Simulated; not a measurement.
# How strongly the parts of twisted fluorographene monolayer on bilayer, 38.21° (84 atoms) bind, part 2 of 3

Aim: the interaction energy between the two parts of twisted fluorographene monolayer on bilayer, 38.21° (84 atoms) and its distance dependence.

Kohn-Sham DFT, PBE+D3(BJ), PAW (set soft_2), plane waves.

The cell: 42 C and 42 F. The cell is under 6 Å thick along two periodic directions.

So far. Step 2 (Single point at the start): The r.m.s. force at the start is 0.42 eV/Å. Step 3 (Relaxation): The relaxation converged after 4 steps, 0.432 eV below its start, with a largest force component of 0.030 eV/Å.

## Step 4: Single point at the relaxed geometry

The electronic structure is read at the final geometry, in a run of its own.

File input.yaml:

```yaml
crystal:
  lattice:
    - [6.879, 0.0, 0.0]
    - [-3.4395, 5.95739, 0.0]
    - [0.0, 0.0, 31.44]
  atoms:
    - { symbol: C, position: [0.1898, 0.23762, 0.31595] }
    - { symbol: C, position: [0.23735, 0.0471, 0.30027] }
    - { symbol: F, position: [0.19005, 0.23782, 0.35956] }
    - { symbol: F, position: [0.23755, 0.04735, 0.25665] }
    - { symbol: C, position: [0.33265, 0.66617, 0.31593] }
    - { symbol: C, position: [0.38026, 0.47571, 0.30026] }
    [... 72 atom lines left out ...]
    - { symbol: F, position: [0.76108, 0.80948, 0.74373] }
    - { symbol: F, position: [0.80853, 0.04723, 0.64082] }
    - { symbol: C, position: [0.90379, 0.52369, 0.70013] }
    - { symbol: C, position: [0.95139, 0.76178, 0.68445] }
    - { symbol: F, position: [0.90387, 0.52377, 0.74375] }
    - { symbol: F, position: [0.95141, 0.76163, 0.64083] }
kpoints:
  mp_grid: { grid: [3, 3, 1] }
hamiltonian:
  xc: pbe
  dispersion: d3bj
scf:
  occupations: { method: fermi_dirac, width: 0.025 }
output:
  forces: true
  populations: true
  dos:
    method: { smearing: { sigma: 0.15 } }
    de: 0.1
    projected:
      site_lists:
        C: [C]
        F: [F]
        layer_1: [0, 1, 2, 3, 4, 5, 6, 7, 8, 9, 10, 11, 12, 13, 14, 15, 16, 17, 18, 19, 20, 21, 22, 23, 24, 25, 26, 27]
        layer_2: [28, 29, 30, 31, 32, 33, 34, 35, 36, 37, 38, 39, 40, 41, 42, 43, 44, 45, 46, 47, 48, 49, 50, 51, 52, 53, 54, 55]
        layer_3: [56, 57, 58, 59, 60, 61, 62, 63, 64, 65, 66, 67, 68, 69, 70, 71, 72, 73, 74, 75, 76, 77, 78, 79, 80, 81, 82, 83]
  eigenvalues: true
  write_density: true
  write_potential: true
  volumetric_format: npy
  elf: true
```

Command:

```console
$ dft run input.yaml --threads 4 --pin off --max-ram 15872MiB --backend cpu --events-out ev --progress --plain --runs-dir out
```

Numbers of over 12 decimals in the logs are rounded to 6 here.

Output:

```text
[...]
Crystal: 84 atoms, lattice volume = 1288.439 Å³
Basis set: ecut = 420 eV, 25245 PW (Γ), exchange–correlation on 96×96×432 points (8 copies of the dense FFT grid, shifted against one another)
Bands: 315, of which v1, the nominal top of the filled ones, is band 231 counted from 1 (230 counted from 0)
Symmetry: 1 space group operations
[...]
k-points: 5 of 9 (time reversal used)
[...]
SCF iter   1: F=—  HF=-44449.522004 eV  |F-HF|=—  |Δ(HF+E_count)|=         —  Δρ=6.83e-3  dr2=2.40e-1  ethr=1.77e-3  ⟨swp⟩=8.2  Hψ=6773  notcnv=0  defer=340
[...]
SCF iter   8: F=-44449.491725 eV  HF=-44449.491725 eV  |F-HF|=4.00e-8  |Δ(HF+E_count)|=   1.80e-6  Δρ=2.82e-6  dr2=6.31e-8  ethr=2.16e-11  ⟨swp⟩=27.8  Hψ=16900  notcnv=0
SCF 1 converged in 8 iterations: F = -44449.491725 eV  dr2 = 6.31e-8
[...]
WARN: The output density's exchange-correlation potential varies sharply where the density is thin. Do not read a vacuum level from v_tot or v_xc, or from such a field of the output density. On a cell that repeats whose density bears no net charge and no dipole along the vacuum's axis use v_es (v_loc + v_h of the components); [...]
SCF converged after 8 iterations
Free energy (F): -44449.491725 eV
[...]
Internal energy: -44449.491725 eV  (E = F + TS)
E sigma→0 (E₀):  -44449.491725 eV
Fermi energy:    0.787027 eV
[...]
--- Forces (eV/Å), atoms counted from 1 ---
  atom   1  C     -0.00021172    -0.00205484    -0.01225468
  atom   2  C      0.01143098     0.00677240     0.01034586
  atom   3  F     -0.00405625    -0.00479979     0.00162311
  atom   4  F     -0.00036280    -0.00446788     0.00454568
  atom   5  C     -0.00701181    -0.00393529    -0.00915162
  atom   6  C      0.00210519    -0.00060658     0.02195266
  atom   7  F     -0.00221796    -0.00155152     0.00556031
  atom   8  F      0.00073066     0.00026366    -0.00348227
  atom   9  C     -0.00695401     0.00289744    -0.01026518
  atom  10  C      0.01235554    -0.00028908     0.00724705
  atom  11  F      0.00194024    -0.00360130     0.00584758
  atom  12  F     -0.00534544    -0.00133936     0.00175251
  atom  13  C      0.00353182     0.00058137    -0.00515534
  atom  14  C      0.00457744    -0.00460536     0.00427933
[...]
atom  83  F      0.00015037    -0.00312551    -0.00472634
  atom  84  F      0.00086436     0.00151852     0.00432940
  max |Σ_I F_I| component: 1.73e-4 eV/Å
--- Band table (eV; the first three rows and the last of 5) ---
[...]
--- Löwdin populations: 84 sites ---
  site symbol       q [e]
     0      C      3.7099
     1      C      3.7090
     2      F      7.2156
[...]
83      F      7.2159
  spilling = 0.006772 (of n_electrons = 462.000000)
```

Elapsed: 3 min, on 4 threads of Arm Neoverse V1, shared host; peak memory 7 GiB.

The program notes that the exchange-correlation potential is rough where the density is thin.

Numbers from this run:

- free energy: -44449.4917 eV
- free energy per atom: -529.1606 eV/atom
- SCF cycles: 8
- r.m.s. force component: 0.0079 eV/Å
- longest force: 0.03445 eV/Å
- Fermi energy: 0.787 eV
- gap (highest filled to lowest empty level): 3.054 eV
- potential in mid-vacuum, over the Fermi level: 6.146 eV
- potential 4.5 Å over the upper face: 6.141 eV
- potential 4.5 Å under the lower face: 6.146 eV
- spilling of the projection: 0.006772

Löwdin charges by element (they lack the spilled electrons, 0.037 e an atom on average):

```tsv
element	coordination	atoms	mean charge (e)	spread	least	most
C	all	42	0.290	4.0e-4	0.29	0.291
F	all	42	-0.216	3.0e-4	-0.217	-0.215
```

By region:

```tsv
region	atoms	mean length of the force (eV/Å)
layer 1	28	0.01
layer 2	28	0.016
layer 3	28	0.01
```

Density of states as counts of states in windows of 1 eV (from the Fermi level), total and the larger projections:

```tsv
from (eV)	to (eV)	total	F p	C p	layer 1	layer 3	layer 2	C s
-14	-13	8.3	1.2	4.3	2.7	2.8	2.7	2.4
-13	-12	9.6	1.6	5.0	3.2	3.2	3.2	2.5
-12	-11	8.5	2.3	4.0	2.8	2.8	2.8	1.9
-11	-10	21.2	11.0	5.9	7.0	6.9	6.9	1.9
-10	-9	29.2	15.6	10.4	9.6	9.6	9.7	0.6
-9	-8	51.7	29.5	19.7	17.1	17.1	17.2	0.6
-8	-7	26.7	13.2	12.7	8.9	8.9	8.8	0.4
-7	-6	32.8	24.0	7.8	10.9	10.9	10.9	0.8
-6	-5	67.6	60.9	4.1	22.4	22.4	22.4	1.9
-5	-4	33.5	29.3	3.0	11.1	11.1	11.0	0.9
-4	-3	26.1	18.8	6.4	8.7	8.6	8.6	0.7
-3	-2	18.3	10.6	7.3	6.1	6.1	6.0	0.2
-2	-1	3.9	1.7	2.1	1.3	1.3	1.3	0.0
-1	1	0.0	0.0	0.0	0.0	0.0	0.0	0.0
1	2	0.7	0.1	0.4	0.2	0.2	0.2	0.0
2	3	4.7	1.1	3.0	1.5	1.5	1.6	0.0
3	4	12.6	2.4	8.2	4.0	4.0	4.0	0.6
4	5	14.4	2.4	9.6	4.5	4.5	4.5	0.8
```

Between -26 and -14 eV lie 52 more states.

The stored curve holds about 389 of the 462 electrons; the rest, give or take the few that broadening carries across the Fermi level, lie in deeper levels below its range.

The levels nearest the highest filled one (over half full), pooled over k-points and spins:

```tsv
level less the highest filled one (eV)	occupation
-0.0061	2
-0.0061	2
-0.0057	2
-0.0056	2
-4.0e-4	2
0	2
3.05	0
3.22	0
3.41	0
3.79	0
3.79	0
3.79	0
```

Planar average of the electrostatic potential energy along the normal, with the Fermi level as zero, after a running mean with a triangular window 4 Å wide at its base:

```tsv
height (Å)	potential energy (eV)
0.0	6.14
0.9	6.14
1.7	6.14
2.6	6.14
3.6	6.14
4.5	6.14
5.4	6.12
6.3	5.39
7.1	2.74
8.0	-2.63
8.9	-8.30
9.9	-10.80
10.8	-6.70
11.6	-0.73
12.5	2.44
13.4	1.22
14.3	-4.40
15.1	-9.57
16.2	-10.03
17.0	-5.13
17.9	0.76
18.8	2.65
19.6	0.27
20.5	-5.71
21.4	-10.36
22.4	-9.14
23.3	-3.77
24.2	2.01
25.0	5.04
25.9	6.10
26.8	6.14
27.7	6.14
28.7	6.14
29.5	6.14
30.4	6.14
31.3	6.14
```

Electrostatic potential energy in the ca plane at fractional y = 0.047, with atoms of C and F within 0.2 Å of it. With pseudopotentials it is smooth inside the atoms' cores, unlike the true potential.

Ten even steps from '0' (-42 eV) to '9' (7 eV), each cell a mean:
```
65236889999999999888888999999999999999999999
88777889999999856754688999999999999999999999
98877889999998200300178999999999999999999999
98888899999998100200168999999999999999999999
87668899999999534631478999999999999999999999
76347899999999988875457657999999999999999999
86557889999999999872014203899999999999999999
88777889999999999872014103899999999999999999
98888899999999999876457657999999999999999999
98888899999999998877788999999999999999999999
98888899999999999887888999999999999999999999
98766787899999999888788999999999999999999999
98510341269999999887567768999999999999999999
98300110049999999875347547999999999999999999
98510441279999999876567768999999999999999999
87656788899999999887788999999999999999999999
54016899999999999888889999999999999999999999
32005899999999999988889999999999999999999999
```
Columns run along c (16.0 Å, from fractional 0.47 to 0.98 of the cell; values clipped at the 3rd and 97th percentile), rows up along a (6.9 Å). Atoms in or near the plane, at fractional coordinates: C at (0.51, 0.24), F at (0.55, 0.24), C at (0.68, 0.81), F at (0.64, 0.81).

Valence density in the ca plane at fractional y = 0.047, with atoms of C and F within 0.2 Å of it. It is the smooth field of the valence electrons, not physical close to the nuclei.

Ten steps, logarithmic in the rise over the least value, from '0' (0 e/Å³) to '9' (11 e/Å³), each cell a mean:
```
00000000000000000001221232211110001467545542
00000000000000000012332344323321000233224442
00000000000000000012322355445542000011112332
00000000000000000001212345445652000122122321
00000000000000000000111234334431001244334432
00000000000000000001211233212210001366445542
00000000000000000012332233211110001355445543
00000000000000000012332344323431000133224442
00000000000000000001222355546763000011112322
00000000000000000000111356557974100011111211
00000000000000000001111355556863100011112221
00000000000000000013543455433431000011123443
00000000000000000036875565321110000011124555
00000000000000000138986565310000000000124555
00000000000000000036875555311100000011124555
00000000000000000013443344211110001244334543
00000000000000000001111122111110001578555542
00000000000000000000111122111100002589655542
```
Columns run along c (16.0 Å, from fractional 0.02 to 0.53 of the cell), rows up along a (6.9 Å). Atoms in or near the plane, at fractional coordinates: C at (0.30, 0.24), F at (0.26, 0.24), C at (0.51, 0.24).

Filled and empty levels are parted by 3.05 eV on the run's k-points; the mesh holds the band edges only if they fold onto it, so the gap at this level can be narrower or closed, while semilocal functionals tend to narrow gaps against experiment. Mean Löwdin charges: C +0.29, F -0.22 e (they miss 0.68 % of the electrons, so they add up to more than the cell's charge). Charges this small depend on the projection, at times even in sign. The potential stands 7.69 eV above the highest filled level over the upper face and 7.69 eV under the lower one, a reading of the ionisation potential at this level on the run's k-points.

## Step 5: The lower part alone

The lower part (layer 1 and layer 2) is solved alone, atoms held, in the same cell.

File input.yaml:

```yaml
crystal:
  lattice:
    - [6.879, 0.0, 0.0]
    - [-3.4395, 5.95739, 0.0]
    - [0.0, 0.0, 31.44]
  atoms:
    - { symbol: C, position: [0.1898, 0.23762, 0.31595] }
    - { symbol: C, position: [0.23735, 0.0471, 0.30027] }
    - { symbol: F, position: [0.19005, 0.23782, 0.35956] }
    - { symbol: F, position: [0.23755, 0.04735, 0.25665] }
    - { symbol: C, position: [0.33265, 0.66617, 0.31593] }
    - { symbol: C, position: [0.38026, 0.47571, 0.30026] }
    [... 44 atom lines left out ...]
    - { symbol: F, position: [0.09547, 0.61918, 0.55083] }
    - { symbol: F, position: [0.1429, 0.42855, 0.44794] }
    - { symbol: C, position: [0.23848, 0.04796, 0.50722] }
    - { symbol: C, position: [0.28608, 0.85745, 0.49155] }
    - { symbol: F, position: [0.23852, 0.04778, 0.55083] }
    - { symbol: F, position: [0.28596, 0.8572, 0.44794] }
kpoints:
  mp_grid: { grid: [3, 3, 1] }
hamiltonian:
  xc: pbe
  dispersion: d3bj
scf:
  occupations: { method: fermi_dirac, width: 0.025 }
output:
  forces: true
  eigenvalues: true
  write_density: true
  write_potential: true
  volumetric_format: npy
```

Output:

```text
[...]
Crystal: 56 atoms, lattice volume = 1288.439 Å³
Basis set: ecut = 420 eV, 25245 PW (Γ), exchange–correlation on 96×96×432 points (8 copies of the dense FFT grid, shifted against one another)
Bands: 210, of which v1, the nominal top of the filled ones, is band 154 counted from 1 (153 counted from 0)
Symmetry: 1 space group operations
[...]
k-points: 5 of 9 (time reversal used)
[...]
SCF iter   1: F=—  HF=-29632.904357 eV  |F-HF|=—  |Δ(HF+E_count)|=         —  Δρ=5.51e-3  dr2=1.57e-1  ethr=1.77e-3  ⟨swp⟩=8.0  Hψ=4634  notcnv=0  defer=202
[...]
SCF iter   7: F=—  HF=-29632.881087 eV  |F-HF|=—  |Δ(HF+E_count)|=   2.55e-5  Δρ=8.31e-6  dr2=5.50e-7  ethr=2.48e-9  ⟨swp⟩=2.6  Hψ=1834  notcnv=0  defer=248
SCF iter   8: F=-29632.881087 eV  HF=-29632.881087 eV  |F-HF|=4.03e-9  |Δ(HF+E_count)|=   5.63e-7  Δρ=2.16e-6  dr2=4.44e-8  ethr=3.25e-11  ⟨swp⟩=47.2  Hψ=11226  notcnv=0
SCF 1 converged in 8 iterations: F = -29632.881087 eV  dr2 = 4.44e-8
[...]
SCF converged after 8 iterations
Free energy (F): -29632.881087 eV
[...]
Internal energy: -29632.881087 eV  (E = F + TS)
E sigma→0 (E₀):  -29632.881087 eV
Fermi energy:    -1.505924 eV
[...]
Σ components = -29632.881087   (vs F -29632.881087, Δ=0.00e0)
--- Forces (eV/Å), atoms counted from 1 ---
  atom   1  C     -0.00021084    -0.00205611    -0.01240656
  atom   2  C      0.01143103     0.00677349     0.01024220
  atom   3  F     -0.00405686    -0.00480021     0.00136375
  atom   4  F     -0.00036489    -0.00446796     0.00447657
[...]
atom  56  F     -0.00171012     0.00239819    -0.00470417
  max |Σ_I F_I| component: 1.51e-5 eV/Å
--- Band table (eV; the first three rows and the last of 5) ---
[...]
```

Elapsed: 91 s, on 4 threads; peak memory 4.8 GiB.

## Step 6: The upper part alone

The upper part (layer 3) is solved alone in the same way.

input.yaml, the sections that differ from step 5:

```yaml
crystal:
  lattice:
    - [6.879, 0.0, 0.0]
    - [-3.4395, 5.95739, 0.0]
    - [0.0, 0.0, 31.44]
  atoms:
    - { symbol: C, position: [0.61805, 0.09513, 0.70012] }
    - { symbol: C, position: [0.66566, 0.33325, 0.68448] }
    - { symbol: F, position: [0.61822, 0.09497, 0.74374] }
    - { symbol: F, position: [0.66572, 0.33299, 0.64088] }
    - { symbol: C, position: [0.47523, 0.38099, 0.70012] }
    - { symbol: C, position: [0.52281, 0.61904, 0.68448] }
    [... 16 atom lines left out ...]
    - { symbol: F, position: [0.76108, 0.80948, 0.74373] }
    - { symbol: F, position: [0.80853, 0.04723, 0.64082] }
    - { symbol: C, position: [0.90379, 0.52369, 0.70013] }
    - { symbol: C, position: [0.95139, 0.76178, 0.68445] }
    - { symbol: F, position: [0.90387, 0.52377, 0.74375] }
    - { symbol: F, position: [0.95141, 0.76163, 0.64083] }
# kpoints, hamiltonian, scf, output: as in step 5
```

Output:

```text
[...]
Crystal: 28 atoms, lattice volume = 1288.439 Å³
Basis set: ecut = 420 eV, 25245 PW (Γ), exchange–correlation on 96×96×432 points (8 copies of the dense FFT grid, shifted against one another)
Bands: 105, of which v1, the nominal top of the filled ones, is band 77 counted from 1 (76 counted from 0)
Symmetry: 1 space group operations
[...]
k-points: 5 of 9 (time reversal used)
[...]
SCF iter   1: F=—  HF=-14816.285029 eV  |F-HF|=—  |Δ(HF+E_count)|=         —  Δρ=3.79e-3  dr2=7.06e-2  ethr=1.77e-3  ⟨swp⟩=8.8  Hψ=2488  notcnv=0  defer=66
[...]
SCF iter   6: F=—  HF=-14816.272511 eV  |F-HF|=—  |Δ(HF+E_count)|=   1.01e-5  Δρ=1.38e-5  dr2=2.76e-6  ethr=1.53e-9  ⟨swp⟩=3.0  Hψ=924  notcnv=0  defer=112
SCF iter   7: F=-14816.272510 eV  HF=-14816.272510 eV  |F-HF|=1.67e-8  |Δ(HF+E_count)|=   3.11e-7  Δρ=2.37e-6  dr2=7.81e-8  ethr=6.49e-11  ⟨swp⟩=25.6  Hψ=5792  notcnv=0
SCF 1 converged in 7 iterations: F = -14816.272510 eV  dr2 = 7.81e-8
[...]
WARN: The input density's exchange-correlation potential varies sharply where the density is thin. Do not read a vacuum level from v_tot or v_xc, or from such a field of the output density. On a cell that repeats whose density bears no net charge and no dipole along the vacuum's axis use v_es (v_loc + v_h of the components); [...]
SCF converged after 7 iterations
Free energy (F): -14816.272510 eV
[...]
Internal energy: -14816.272510 eV  (E = F + TS)
E sigma→0 (E₀):  -14816.272510 eV
Fermi energy:    -3.773645 eV
[...]
Σ components = -14816.272510   (vs F -14816.272510, Δ=0.00e0)
--- Forces (eV/Å), atoms counted from 1 ---
  atom   1  C     -0.00228227     0.00275749    -0.00344265
  atom   2  C      0.00683174    -0.00172287     0.01646200
  atom   3  F     -0.00543663     0.00024530    -0.00344981
  atom   4  F     -0.00278895     0.00707981    -0.02542273
[...]
atom  28  F     -0.00169070     0.00134000     0.00132152
  max |Σ_I F_I| component: 1.13e-4 eV/Å
--- Band table (eV; the first three rows and the last of 5) ---
[...]
```

The job ended after 32 s (4 threads; peak memory 2.7 GiB).

The whole (-44449.492 eV) less the lower (-29632.881 eV) and the upper part (-14816.273 eV) leaves -0.338 eV.

## Step 7: Upper part moved by +0.3 Å

Moving the upper part rigidly maps the well in which it sits.

File input.yaml:

```yaml
crystal:
  lattice:
    - [6.879, 0.0, 0.0]
    - [-3.4395, 5.95739, 0.0]
    - [0.0, 0.0, 31.44]
  atoms:
    - { symbol: C, position: [0.1898, 0.23762, 0.31595] }
    - { symbol: C, position: [0.23735, 0.0471, 0.30027] }
    - { symbol: F, position: [0.19005, 0.23782, 0.35956] }
    - { symbol: F, position: [0.23755, 0.04735, 0.25665] }
    - { symbol: C, position: [0.33265, 0.66617, 0.31593] }
    - { symbol: C, position: [0.38026, 0.47571, 0.30026] }
    [... 72 atom lines left out ...]
    - { symbol: F, position: [0.76108, 0.80948, 0.75327] }
    - { symbol: F, position: [0.80853, 0.04723, 0.65036] }
    - { symbol: C, position: [0.90379, 0.52369, 0.70967] }
    - { symbol: C, position: [0.95139, 0.76178, 0.69399] }
    - { symbol: F, position: [0.90387, 0.52377, 0.75329] }
    - { symbol: F, position: [0.95141, 0.76163, 0.65037] }
kpoints:
  mp_grid: { grid: [3, 3, 1] }
hamiltonian:
  xc: pbe
  dispersion: d3bj
scf:
  occupations: { method: fermi_dirac, width: 0.025 }
output:
  forces: true
  eigenvalues: true
```

Output:

```text
[...]
Crystal: 84 atoms, lattice volume = 1288.439 Å³
Basis set: ecut = 420 eV, 25245 PW (Γ), exchange–correlation on 96×96×432 points (8 copies of the dense FFT grid, shifted against one another)
Bands: 315, of which v1, the nominal top of the filled ones, is band 231 counted from 1 (230 counted from 0)
Symmetry: 1 space group operations
[...]
k-points: 5 of 9 (time reversal used)
[...]
SCF iter   1: F=—  HF=-44449.480205 eV  |F-HF|=—  |Δ(HF+E_count)|=         —  Δρ=6.81e-3  dr2=2.30e-1  ethr=1.77e-3  ⟨swp⟩=8.2  Hψ=6684  notcnv=0  defer=341
[...]
SCF iter   9: F=-44449.449739 eV  HF=-44449.449739 eV  |F-HF|=8.99e-9  |Δ(HF+E_count)|=   3.86e-8  Δρ=1.21e-6  dr2=1.74e-8  ethr=2.16e-11  ⟨swp⟩=5.2  Hψ=5674  notcnv=0
SCF 1 converged in 9 iterations: F = -44449.449739 eV  dr2 = 1.74e-8
[...]
SCF converged after 9 iterations
Free energy (F): -44449.449739 eV
[...]
Internal energy: -44449.449739 eV  (E = F + TS)
E sigma→0 (E₀):  -44449.449739 eV
Fermi energy:    0.790973 eV
[...]
Σ components = -44449.449739   (vs F -44449.449739, Δ=0.00e0)
--- Forces (eV/Å), atoms counted from 1 ---
  atom   1  C     -0.00021079    -0.00205469    -0.01226599
  atom   2  C      0.01143217     0.00677290     0.01030765
  atom   3  F     -0.00405781    -0.00480119     0.00160553
  atom   4  F     -0.00036486    -0.00446791     0.00453228
[...]
atom  84  F     -0.00134391     0.00135612    -0.01282174
  max |Σ_I F_I| component: 3.65e-5 eV/Å
--- Band table (eV; the first three rows and the last of 5) ---
[...]
```

It took 1.9 min on 4 threads; peak memory 6.5 GiB.

Upper part moved by +0.3 Å: the energy stands 0.0420 eV above that of the reference.

## Step 8: Upper part moved by -0.3 Å

Another point of the curve.

Input and log are left out; they have the form of those shown for this kind of step.

Wall time 1.9 min (4 threads of Arm Neoverse V1, shared host); peak memory 6.5 GiB.

Upper part moved by -0.3 Å: the energy stands 0.0505 eV above that of the reference.

## Step 9: Upper part moved by +0.8 Å

Another point of the curve.

Input and log are left out; they have the form of those shown for this kind of step.

Run time: 1.9 min. Hardware: 4 threads of Arm Neoverse V1, shared host; peak memory 6.5 GiB.

Upper part moved by +0.8 Å: the energy stands 0.132 eV above that of the reference.

## Step 10: Upper part moved by +1.6 Å

Another point of the curve.

Input and log are left out; they have the form of those shown for this kind of step.

Elapsed: 1.9 min, on 4 threads of Arm Neoverse V1, shared host; peak memory 6.5 GiB.

Upper part moved by +1.6 Å: the energy stands 0.224 eV above that of the reference.

## Step 11: Upper part moved by +3 Å

Another point of the curve.

Input and log are left out; they have the form of those shown for this kind of step.

It took 1.7 min on 4 threads of Arm Neoverse V1, shared host; peak memory 6.5 GiB.

Upper part moved by +3 Å: the energy stands 0.285 eV above that of the reference.

(Continued in part 3 of 3.)

[Logs are printed without paths, hosts, clocks, repeated set-up lines and the standing remarks that a program may print on its own settings, such as how far it seeks lower states.]

[Hosts, paths, dates, database ids (printed as entryN), source tags and the programs' standing remarks are cut or masked in the printed files.]
